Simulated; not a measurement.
Computed results, one entry a study.

A hypothetical structure for Mg5ZrAlZn. The structure is orthorhombic, space group Amm2 (No. 38). Conventional cell: a = 4.969 Å, b = 6.053 Å, c = 11.128 Å, α = 90.00°, β = 90.00°, γ = 90.00°. Nearest to Zr lie 2 Al at 3.03 Å and 10 Mg at 3.04 to 3.19 Å. Zn has 10 Mg at 3.03 to 3.22 Å and 2 Al at 3.04 Å nearest. Nearest to Al lie 2 Zr at 3.03 Å and 2 Zn at 3.04 Å and 8 Mg at 3.07 to 3.19 Å. Nearest to Mg lie 2 Zn at 3.03 Å and 2 Zr at 3.04 Å and 8 Mg at 3.08 to 3.21 Å. Nearest to Mg lie 6 Mg at 3.01 to 3.21 Å and 2 Zr at 3.07 Å and 2 Al at 3.07 Å and 2 Zn at 3.12 to 3.22 Å. Nearest to Mg lie 6 Mg at 2.98 to 3.09 Å and 2 Zn at 3.07 Å and 2 Al at 3.14 to 3.19 Å and 2 Zr at 3.14 to 3.19 Å. Farther neighbours are not listed. The calculation used DFT, PBE, plane-wave PAW, files of the set soft_1, scalar-relativistic, no spin, cell and ions relaxed at zero pressure; PAW set soft_1, with cutoff 420 eV, 6×5×5 k-mesh, Fermi-Dirac occupations, smearing width 0.05 eV, PAW set soft 1. The space group, relaxed is Amm2, the conventional cell is a = 4.969, b = 6.053, c = 11.128 Å; α = 90.0°, β = 90.0°, γ = 90.0° and the volume per atom is 20.92 Å³ (guess 20.92). It took 1 run, 24 s in all on 4 threads of Arm Neoverse V2, shared host (the runs of this entry). Mg5ZrAlZn relaxes to Amm2 with a = 4.969, b = 6.053 and c = 11.128 Å. The guessed volume was near the relaxed one.

```xyz
8
Lattice="4.9693 0.0000 0.0000 0.0000 3.0265 5.5638 0.0000 -3.0265 5.5638" Properties=species:S:1:pos:R:3 pbc="T T T"
Zr    2.4846    0.0000    7.4904
Zn    0.0000    0.0000    3.6586
Al    2.4846    0.0000    1.9034
Mg    0.0000    0.0000    9.2463
Mg    0.0000   -1.5026    6.5050
Mg    0.0000    1.5026    6.5050
Mg    2.4846   -1.4879    4.6686
Mg    2.4846    1.4879    4.6686
```

[Logs are printed without paths, hosts, clocks, repeated set-up lines and the standing remarks that a program may print on its own settings, such as how far it seeks lower states.]

[Hosts, paths, dates, database ids (printed as entryN), source tags and the programs' standing remarks are cut or masked in the printed files.]
